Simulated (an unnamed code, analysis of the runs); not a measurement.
# Scatterers in a linear Co chain, part 3 of 3

Wanted: T(E), conductance and thermopower of the chain with each of a few defects.

unnamed code; DFT RPBE, plane waves, PAW; relaxation of a chain's period (the session's first sound run).

So far, conductance of the junction (G₀): step 4 (transmission, 14 atoms) 2.44; step 7 (15 atoms, defect H set into the chain) 0.619.

**10. Transmission, 14 atoms (run 2)**

This step: DFT RPBE, plane waves, PAW; transmission of a junction in a chain (unnamed code).

input.yaml reads:

```yaml
crystal:
  lattice:
    - [7.5, 0.0, 0.0]
    - [0.0, 7.5, 0.0]
    - [0.0, 0.0, 32.2409639821]
  atoms:
    - { symbol: Co, position: [0.5, 0.5, 0.0], spin: 2.1 }
    - { symbol: Co, position: [0.5, 0.5, 0.070152466], spin: 2.1 }
    - { symbol: Co, position: [0.5, 0.5, 0.140304933], spin: 2.1 }
    - { symbol: Co, position: [0.5, 0.5, 0.210457399], spin: 2.1 }
    - { symbol: Co, position: [0.5, 0.5, 0.2771404863], spin: 2.03 }
    - { symbol: Co, position: [0.5, 0.5, 0.3431336075], spin: 1.81 }
    - { symbol: In, position: [0.5, 0.5, 0.4209970958] }
    - { symbol: Co, position: [0.5, 0.5, 0.4983999689], spin: 1.69 }
    - { symbol: In, position: [0.5, 0.5, 0.5757326017] }
    - { symbol: Co, position: [0.5, 0.5, 0.6538209209], spin: 1.83 }
    - { symbol: Co, position: [0.5, 0.5, 0.719390135], spin: 2.1 }
    - { symbol: Co, position: [0.5, 0.5, 0.789542601], spin: 2.1 }
    - { symbol: Co, position: [0.5, 0.5, 0.859695067], spin: 2.1 }
    - { symbol: Co, position: [0.5, 0.5, 0.929847534], spin: 2.1 }
magnetization:
  spin_polarized: true
kpoints:
  mp_grid: { grid: [1, 1, 4] }
scf:
  occupations: { method: fermi_dirac, width: 0.05 }
hamiltonian:
  xc: rpbe
output:
  transmission:
    e_range: [-2, 2]
    de: 0.035
    kmesh: [1, 1]
    reduced_basis: true
    leads: [[13, 0]]
  dos: { projected: true, e_range: [-4, 3] }
  write_potential: true
  write_density: true
  volumetric_format: npy
```

Command:

```console
$ dft run input.yaml --threads 4 --pin off --max-ram 8192MiB --backend cpu --events-out ev --progress --plain --runs-dir out
```

The job ended after 4.1 min (4 threads of INTEL XEON PLATINUM 8581C at 2.30GHz (Emerald Rapids), shared host; peak memory 5.5 GiB).

Numbers from this step:

| Property | Result |
| --- | --- |
| energy at zero smearing | -72750.7233 eV |
| total moment | 25.70 μB |
| absolute moment | 26.97 μB |
| transmission at the energy nearest the Fermi level, spin up | 0.8491 |
| transmission at the energy nearest the Fermi level, spin down | 0.9703 |
| step of the lead's Hamiltonian | 29.8 meV |
| conductance of the junction | 0.9119 G₀ |

Table of transmission by energy, zero at the Fermi level:

| energy (eV) | spin up | spin down |
| --- | --- | --- |
| -2.00 | 0.738 | 0.881 |
| -1.90 | 0.218 | 0.958 |
| -1.82 | 1.64 | 0.984 |
| -1.79 | 1.57 | 0.991 |
| -1.69 | 0.750 | 0.996 |
| -1.58 | 0.877 | 0.990 |
| -1.48 | 0.961 | 0.982 |
| -1.37 | 0.992 | 0.976 |
| -1.23 | 1.01 | 0.967 |
| -1.12 | 0.967 | 0.947 |
| -1.02 | 0.995 | 0.618 |
| -0.92 | 0.999 | 1.13 |
| -0.81 | 0.999 | 2.00 |
| -0.70 | 0.999 | 1.23 |
| -0.60 | 0.996 | 1.16 |
| -0.49 | 0.990 | 1.15 |
| -0.39 | 0.975 | 1.12 |
| -0.28 | 0.951 | 1.08 |
| -0.18 | 0.918 | 1.01 |
| -0.07 | 0.878 | 0.955 |
| -0.01 | 0.849 | 0.970 |
| 0.07 | 0.819 | 1.02 |
| 0.17 | 0.775 | 1.22 |
| 0.28 | 0.734 | 1.53 |
| 0.38 | 0.695 | 1.84 |
| 0.48 | 0.661 | 2.07 |
| 0.59 | 0.629 | 2.24 |
| 0.69 | 0.601 | 2.28 |
| 0.80 | 0.574 | 2.12 |
| 0.91 | 0.550 | 1.95 |
| 1.01 | 0.526 | 2.01 |
| 1.11 | 0.503 | 2.07 |
| 1.22 | 0.481 | 0.338 |
| 1.36 | 0.453 | 0.300 |
| 1.47 | 0.433 | 0.277 |
| 1.57 | 0.414 | 0.258 |
| 1.68 | 0.396 | 0.242 |
| 1.78 | 0.380 | 0.229 |
| 1.89 | 0.365 | 0.218 |
| 1.99 | 0.561 | 0.210 |

Table of open channels of the lead by energy, zero at the Fermi level:

| energy (eV) | spin up | spin down |
| --- | --- | --- |
| -2.000 | 5 | 1 |
| -1.895 | 5 | 1 |
| -1.790 | 5 | 1 |
| -1.685 | 5 | 1 |
| -1.615 | 5 | 1 |
| -1.510 | 5 | 1 |
| -1.405 | 4 | 3 |
| -1.300 | 4 | 3 |
| -1.195 | 4 | 3 |
| -1.090 | 1 | 3 |
| -0.985 | 1 | 3 |
| -0.915 | 1 | 3 |
| -0.810 | 1 | 5 |
| -0.705 | 1 | 5 |
| -0.600 | 1 | 5 |
| -0.495 | 1 | 5 |
| -0.390 | 1 | 5 |
| -0.285 | 1 | 5 |
| -0.215 | 1 | 4 |
| -0.110 | 1 | 4 |
| -0.005 | 1 | 4 |
| 0.100 | 1 | 4 |
| 0.205 | 1 | 4 |
| 0.310 | 1 | 4 |
| 0.415 | 1 | 5 |
| 0.485 | 1 | 5 |
| 0.590 | 1 | 5 |
| 0.695 | 1 | 5 |
| 0.800 | 1 | 5 |
| 0.905 | 1 | 5 |
| 1.010 | 1 | 5 |
| 1.115 | 1 | 3 |
| 1.185 | 1 | 1 |
| 1.290 | 1 | 1 |
| 1.395 | 1 | 1 |
| 1.500 | 1 | 1 |
| 1.605 | 1 | 1 |
| 1.710 | 1 | 1 |
| 1.815 | 1 | 1 |
| 1.885 | 1 | 1 |

Projected DOS an atom over height of the atomic layer and energy from the Fermi level. Layers: Co Co Co Co Co Co In Co In Co Co Co Co Co (hydrogen named only where alone); broadened by a Gaussian of 0.15 eV, since few k-points sample the long cell.

Values in states/eV, 22 rows by 14 columns, each cell a mean:
```
0.17 0.31 0.54 0.45 0.29 0.44 2.78 0.47 2.74 0.41 0.22 0.34 0.49 0.33
1.22 1.05 1.45 1.37 1.02 0.79 1.71 0.31 1.89 0.64 0.74 1.17 1.25 1.08
3.58 2.87 3.18 2.91 1.97 2.08 2.14 1.69 2.17 1.68 1.86 3.25 3.21 3.02
2.62 2.92 2.40 2.98 3.28 2.96 3.32 2.13 3.18 3.27 3.41 2.85 2.66 2.92
1.36 1.20 1.03 1.27 1.67 1.22 1.58 0.67 1.56 1.59 1.87 1.35 1.09 1.05
0.78 1.21 0.89 0.79 0.83 0.95 0.79 2.03 0.88 0.98 1.06 0.93 0.87 1.15
0.98 1.01 1.26 0.88 0.70 1.07 0.65 1.71 0.68 0.97 0.81 1.05 1.08 1.10
2.33 1.83 2.73 1.89 0.89 1.96 0.50 1.35 0.49 1.40 0.88 2.31 2.31 1.95
3.39 4.02 3.20 3.54 2.67 3.56 0.59 4.34 0.62 3.07 2.74 3.70 3.42 3.98
2.47 2.27 2.05 2.76 3.09 2.46 0.79 4.09 0.80 2.77 3.05 2.43 2.16 2.15
2.15 2.45 3.00 3.11 2.89 2.37 0.59 1.34 0.57 1.93 2.14 2.59 3.03 2.48
3.58 2.92 2.67 2.30 2.72 3.04 0.51 2.68 0.48 3.22 3.21 2.78 2.92 3.14
4.04 3.78 4.27 3.83 4.62 5.19 0.56 5.09 0.58 5.57 4.62 3.93 3.95 3.92
2.86 3.17 3.12 3.03 3.49 3.04 0.57 5.47 0.57 3.40 3.61 2.82 3.16 2.96
2.04 1.43 1.54 1.94 1.12 1.79 0.40 1.97 0.39 1.63 1.32 2.02 1.54 1.42
1.04 1.66 1.29 1.87 0.86 1.92 0.30 2.53 0.30 1.46 0.75 1.95 1.10 1.73
2.73 2.30 3.23 2.66 1.53 3.27 0.32 2.07 0.31 2.80 1.40 2.93 2.85 2.59
3.03 3.78 3.05 2.42 3.11 1.85 0.17 0.34 0.18 2.50 3.34 2.54 3.50 3.41
2.35 2.27 1.39 1.16 2.34 0.85 0.16 0.15 0.18 1.48 3.29 1.51 1.79 2.10
0.99 0.99 1.14 1.99 2.92 0.86 0.13 0.10 0.13 1.00 2.46 1.46 1.22 1.07
0.28 0.64 0.80 0.84 1.24 0.42 0.10 0.08 0.10 0.34 0.65 0.35 0.66 0.55
0.03 0.15 0.18 0.06 0.14 0.08 0.03 0.03 0.03 0.08 0.11 0.03 0.17 0.13
```
Columns: height of the atomic layer (Å) from 0 to 30.0 (not evenly spaced); rows upwards: energy from the Fermi level (eV) from -3.98 to 1.47.

The conductance is 0.912 G₀, with 1 spin-up and 4 spin-down channels open in the lead. The lead's Hamiltonian steps by 29.8 meV, which the program calls too much for a lead.

**11. Landauer integrals, 14 atoms (run 2)**

This step: Landauer integrals over the computed T(E), interpolated linearly between its energies (analysis of the runs above).

Numbers from this step:

| Property | Result |
| --- | --- |
| conductance at 300 K, interpolated from T(E) | 0.9114 G₀ |
| thermopower at 300 K | -0.2270 μV/K |
| Lorenz number over L0 | 1.019 |
| spin polarisation of the transmission | -6.762 % |

T(E) held rigid; rough near sharp steps of T(E). Table of conductance at 300 K by shift of the leads' level:

| shift of the leads' level (eV) | conductance at 300 K (G₀) |
| --- | --- |
| -1.65 | 0.901 |
| -1.55 | 0.944 |
| -1.45 | 0.974 |
| -1.40 | 0.980 |
| -1.30 | 0.985 |
| -1.20 | 0.963 |
| -1.10 | 0.938 |
| -1.05 | 0.898 |
| -0.95 | 0.902 |
| -0.85 | 1.50 |
| -0.75 | 1.24 |
| -0.65 | 1.10 |
| -0.60 | 1.08 |
| -0.50 | 1.07 |
| -0.40 | 1.05 |
| -0.30 | 1.02 |
| -0.20 | 0.976 |
| -0.15 | 0.951 |
| -0.05 | 0.916 |
| 0.05 | 0.920 |
| 0.15 | 0.984 |
| 0.20 | 1.04 |
| 0.30 | 1.16 |
| 0.40 | 1.28 |
| 0.50 | 1.37 |
| 0.60 | 1.43 |
| 0.65 | 1.44 |
| 0.75 | 1.39 |
| 0.85 | 1.30 |
| 0.95 | 1.25 |
| 1.05 | 1.29 |
| 1.10 | 1.13 |
| 1.20 | 0.479 |
| 1.30 | 0.392 |
| 1.40 | 0.368 |
| 1.45 | 0.358 |
| 1.55 | 0.339 |
| 1.65 | 0.323 |

T(E) held rigid; rough near sharp steps of T(E). The thermopower at 300 K by shift of the leads' level:

| shift of the leads' level (eV) | thermopower at 300 K (μV/K) |
| --- | --- |
| -1.6 | -3.40 |
| -1.4 | -0.773 |
| -1.2 | 2.55 |
| -1.0 | 0.404 |
| -0.8 | 15.4 |
| -0.6 | 1.60 |
| -0.4 | 1.67 |
| -0.2 | 3.65 |
| 0.0 | -0.227 |
| 0.2 | -8.06 |
| 0.4 | -6.06 |
| 0.6 | -1.58 |
| 0.8 | 5.14 |
| 1.0 | -1.73 |
| 1.2 | 44.4 |
| 1.4 | 4.23 |
| 1.6 | 3.63 |

The two levels move by half the bias each and T(E) is held rigid. The current from the zero-bias T(E) by bias:

| bias (V) | current from the zero-bias T(E) (μA) |
| --- | --- |
| 0.000 | 0 |
| 0.100 | 7.08 |
| 0.200 | 14.3 |
| 0.300 | 21.6 |
| 0.400 | 29.3 |
| 0.500 | 37.2 |
| 0.600 | 45.5 |
| 0.700 | 54.1 |
| 0.800 | 63.1 |
| 0.900 | 72.2 |
| 1.000 | 81.6 |
| 1.100 | 91.1 |
| 1.200 | 101 |
| 1.300 | 111 |
| 1.400 | 120 |
| 1.500 | 131 |
| 1.600 | 141 |
| 1.700 | 152 |
| 1.800 | 162 |
| 1.900 | 171 |
| 2.000 | 179 |

The thermopower is -0.227 μV/K. The Lorenz ratio is 1.02, where the Wiedemann-Franz law gives 1. Moving the level by up to 0.1 eV either way gives -5.0 to 2.8 μV/K.

**12. A varied input**

This step: DFT RPBE, plane waves, PAW; transmission of a junction in a chain; changed: output.transmission.e_range = [-0.1, 0.1], output.transmission.de = 0.1 (unnamed code).

System of this step: linear Co chain, one atom moved sideways, not relaxed. The cell holds 14 atoms: 14 Co. Cell: a = 7.500 Å, b = 7.500 Å, c = 31.665 Å, α = 90.0°, β = 90.0°, γ = 90.0°. Regions: held atoms, 8 atoms (8 Co); free atoms, 6 atoms (6 Co). Vacuum lies along a and b. The structure's axis is c.

The atoms of the transmission run (one atom moved sideways, not relaxed) are kept and the input is varied, to see whether the result depends on it. The ELF is not written this time.

input.yaml reads:

```yaml
crystal:
  lattice:
    - [7.5, 0.0, 0.0]
    - [0.0, 7.5, 0.0]
    - [0.0, 0.0, 31.6649639821]
  atoms:
    - { symbol: Co, position: [0.5, 0.5, 0.0], spin: 2.1 }
    - { symbol: Co, position: [0.5, 0.5, 0.071428571], spin: 2.1 }
    - { symbol: Co, position: [0.5, 0.5, 0.142857143], spin: 2.1 }
    - { symbol: Co, position: [0.5, 0.5, 0.214285714], spin: 2.1 }
    - { symbol: Co, position: [0.5, 0.5, 0.285714286], spin: 2.1 }
    - { symbol: Co, position: [0.5, 0.5, 0.357142857], spin: 2.1 }
    - { symbol: Co, position: [0.5, 0.5, 0.428571429], spin: 2.1 }
    - { symbol: Co, position: [0.553333333, 0.5, 0.5], spin: 2.1 }
    - { symbol: Co, position: [0.5, 0.5, 0.571428571], spin: 2.1 }
    - { symbol: Co, position: [0.5, 0.5, 0.642857143], spin: 2.1 }
    - { symbol: Co, position: [0.5, 0.5, 0.714285714], spin: 2.1 }
    - { symbol: Co, position: [0.5, 0.5, 0.785714286], spin: 2.1 }
    - { symbol: Co, position: [0.5, 0.5, 0.857142857], spin: 2.1 }
    - { symbol: Co, position: [0.5, 0.5, 0.928571429], spin: 2.1 }
magnetization:
  spin_polarized: true
kpoints:
  mp_grid: { grid: [1, 1, 4] }
scf:
  occupations: { method: fermi_dirac, width: 0.05 }
hamiltonian:
  xc: rpbe
output:
  transmission:
    e_range: [-0.1, 0.1]
    de: 0.1
    kmesh: [1, 1]
    reduced_basis: true
    leads: [[13, 0]]
  dos: { projected: true, e_range: [-4, 3] }
  write_potential: true
  write_density: true
  volumetric_format: npy
```

Run time: 3.1 min. Hardware: 4 threads; peak memory 5.5 GiB.

This step gave:

* energy at zero smearing: -71796.4312 eV
* total moment: 31.54 μB
* absolute moment: 32.04 μB
* transmission at the energy nearest the Fermi level, spin up: 0.9975
* transmission at the energy nearest the Fermi level, spin down: 3.889
* step of the lead's Hamiltonian: 4.6 meV

The transmission by energy, zero at the Fermi level:

| energy (eV) | spin up | spin down |
| --- | --- | --- |
| -0.1000 | 0.998 | 3.89 |
| 0.0000 | 0.997 | 3.89 |
| 0.1000 | 0.997 | 3.90 |

Table of open channels of the lead by energy, zero at the Fermi level:

| energy (eV) | spin up | spin down |
| --- | --- | --- |
| -0.1000 | 1 | 4 |
| 0.0000 | 1 | 4 |
| 0.1000 | 1 | 4 |

It took 3.1 min against 4 min for the run it varies; the program gives no conductance for this window, step and temperature, so that result is lost.

The total moment, absolute moment, transmission at the energy nearest the Fermi level, spin up and transmission at the energy nearest the Fermi level, spin down stay within 0.2 % plus 0.001 of the run it varies.

**13. Summary of results**

* conductance of the perfect wire: 2.50 G₀
* conductance, one atom moved sideways, not relaxed: 2.44 G₀
* thermopower, one atom moved sideways, not relaxed: -0.0315 μV/K
* spin polarisation of T at the Fermi level, one atom moved sideways, not relaxed: -59.2 %
* conductance, H set into the chain: 0.619 G₀
* thermopower, H set into the chain: -4.67 μV/K
* conductance, two Co replaced by In, 2 periods apart: 0.912 G₀
* thermopower, two Co replaced by In, 2 periods apart: -0.227 μV/K

In words: The lowest conductance comes with H set into the chain (0.619 G₀) and the highest with one atom moved sideways, not relaxed (2.44 G₀). With one atom moved sideways, not relaxed, 98 % of the conductance of that run's own lead (2.50 G₀) is left, so it scatters little at the Fermi level. With H set into the chain, 25 % of the conductance of that run's own lead (2.50 G₀) is left, so it blocks most of the current. With two Co replaced by In, 2 periods apart, 36 % of the conductance of that run's own lead (2.50 G₀) is left. Transport is coherent and elastic here: the atoms are frozen, so scattering by vibrations plays no part. The free region is short: held atoms still bear up to 0.6 eV/Å after a relaxation, and in that cell it isn't centred on the defect. No search over magnetic orders was made; another may lie lower. In 2 runs the program finds the step of the lead's Hamiltonian too large, so longer leads may change the transmission. For the perfect chain only parallel moments were started; its antiparallel and spiral orders were not tested. The lead's cell of one atom keeps the chain straight and evenly spaced; a zigzag or dimerised form may lie lower.

[Logs are printed without paths, hosts, clocks, repeated set-up lines and the standing remarks that a program may print on its own settings, such as how far it seeks lower states.]

[Hosts, paths, dates, database ids (printed as entryN), source tags and the programs' standing remarks are cut or masked in the printed files.]
